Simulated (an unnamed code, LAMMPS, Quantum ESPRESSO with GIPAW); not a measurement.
# From local structure to NMR parameters in Si6B8CaO25

The model is a borosilicate glass of 40 atoms, Si6B8CaO25, relaxed by DFT.

```csv
atom,surroundings,further,mean bond (Å),bridge angle (°)
B7,B[3],"next 1 B, 2 Si",1.366,137
B8,B[3],"next 1 B, 1 Si",1.374,138
B9,B[3],"next 1 B, 2 Si",1.364,134
B10,B[4],"next 1 B, 3 Si",1.478,136
B11,B[3],"next 1 B, 2 Si",1.368,136
B12,B[3],"next 1 B, 2 Si",1.376,136
B13,B[3],"next 1 B, 2 Si",1.370,138
B14,B[3],"next 1 B, 2 Si",1.361,145
O16,bridging B-O-B,near 1 Ca,1.438,135
O17,bridging B-O-Si,-,1.496,136
O18,bridging B-O-Si,near 1 Ca,1.575,126
O19,bridging B-O-Si,-,1.492,141
O20,bridging B-O-Si,-,1.526,126
O21,bridging B-O-Si,-,1.503,126
O22,bridging Si-O-Si,-,1.623,150
O23,bridging B-O-Si,-,1.499,139
O24,bridging B-O-Si,-,1.502,144
O25,bridging B-O-Si,-,1.511,132
O26,bridging B-O-Si,-,1.498,139
O27,bridging B-O-B,-,1.368,131
O28,bridging B-O-Si,-,1.492,133
O29,bridging B-O-Si,-,1.493,135
O30,bridging B-O-Si,-,1.506,137
O31,non-bridging B-O,near 1 Ca,1.319,-
O32,bridging Si-O-Si,-,1.617,155
O33,bridging B-O-B,-,1.366,151
O34,bridging B-O-Si,-,1.510,126
O35,bridging B-O-Si,-,1.501,133
O36,bridging Si-O-Si,near 1 Ca,1.644,138
O37,bridging B-O-Si,-,1.477,162
O38,bridging Si-O-Si,near 1 Ca,1.657,125
O39,bridging B-O-Si,-,1.518,157
O40,bridging B-O-B,-,1.362,137
```

Q: Estimate the NMR parameters of these atoms (PBEsol; GIPAW shieldings, PAW field gradients).

σ_iso holds no macroscopic shape term. C_Q is for 17O and 11B.

```csv
atom,σ_iso (ppm),span (ppm),C_Q (MHz),η_Q
B7,76.1,10.0,2.35,0.13
B8,78.3,57.9,2.34,0.53
B9,75.3,19.5,2.53,0.15
B10,90.6,11.0,-0.38,0.77
B11,76.8,18.1,2.32,0.17
B12,75.3,10.2,2.41,0.07
B13,75.6,10.9,2.46,0.11
B14,78.5,9.5,2.46,0.09
O16,135.8,-,-5.85,0.40
O17,191.0,-,-6.58,0.73
O18,162.4,-,-5.54,0.65
O19,186.1,-,-6.35,0.72
O20,192.5,-,-6.41,0.24
O21,172.3,-,-5.53,0.25
O22,206.7,-,-6.01,0.15
O23,173.7,-,-6.00,0.37
O24,184.3,-,-6.38,0.53
O25,163.0,-,-5.85,0.40
O26,185.4,-,-5.94,0.38
O27,144.9,-,-5.97,0.27
O28,173.2,-,-5.80,0.79
O29,185.2,-,-6.14,0.80
O30,178.0,-,-6.10,0.27
O31,64.9,-,4.30,0.34
O32,206.1,-,-6.08,0.03
O33,162.7,-,-6.64,0.86
O34,177.8,-,-5.37,0.80
O35,169.0,-,-5.61,0.49
O36,190.7,-,-5.32,0.53
O37,186.0,-,-6.82,0.55
O38,178.5,-,-4.48,0.88
O39,187.2,-,-6.99,0.19
O40,156.6,-,-6.12,0.99
```

Non-bridging oxygens have smaller couplings than bridging ones (mean P_Q 4.4 against 6.3 MHz), as their bonds to the modifiers are more ionic. Higher coordination shields B: the mean shift (read from the shieldings) drops by 14 ppm for each further neighbour, judged on single atoms in some classes. Planar BO3 has the far larger coupling (P_Q 2.4 against 0.4 MHz), which broadens its line and pulls it towards the narrow BO4 line, the more so the weaker the magnet. Over the 7 sites of class B[3], σ_iso rises with the mean bridging angle, by 0.32 ppm for each degree (correlation +0.78; few points, so a rough guide). A cell this small, quenched at 50 K/ps, samples local units but gives no reliable shares of them. Strain and the lack of motion tend to raise the couplings of tetrahedral and modifier sites above measured ones. In tests on four oxide crystals this set-up gave field gradients 4 to 9 % above those of a second PAW code at oxygen, and 6 % below at Al in corundum. Semilocal functionals place the empty d states of Ca too low, which deshields neighbouring O and F too much. The response used a single k-point, (¼, ¼, ¼). In tests on three oxide cells of about 25 atoms that left errors of 1 to 3.5 ppm on Si and Al, under 1 ppm on B, Li and H and 5 to 12 ppm on O (r.m.s., against a shifted 2×2×2 mesh); other nuclei were not tested. Spans missed by up to 10 ppm on Si and Al and by tens of ppm on O, so none are given for anions.

Simulated data, not a measurement (program: the unnamed code and Quantum ESPRESSO with GIPAW).

Measured cost of this study's runs, whether or not they are used above (PBEsol, CaSi6B8O25, 40 atoms), on shared hosts:

| program | run | k-mesh | cutoff | hardware | wall time |
| --- | --- | --- | --- | --- | --- |
| unnamed code | SCF and fields at the nuclei | 2×2×2 | 420 eV | 4 threads of Arm Neoverse V1 | 28 s |

Each time is that of one step. Some steps read the files of earlier runs, which need not all be listed here.

[Logs are printed without paths, hosts, clocks, repeated set-up lines and the standing remarks that a program may print on its own settings, such as how far it seeks lower states.]

[Hosts, paths, dates, database ids (printed as entryN), source tags and the programs' standing remarks are cut or masked in the printed files.]

[Where a shifted k mesh is named, it is that of the shielding runs; field gradients and relaxations by the unnamed code can have run on the unshifted mesh.]

[This study's Quantum ESPRESSO runs used a patched development version (8.0dev).]
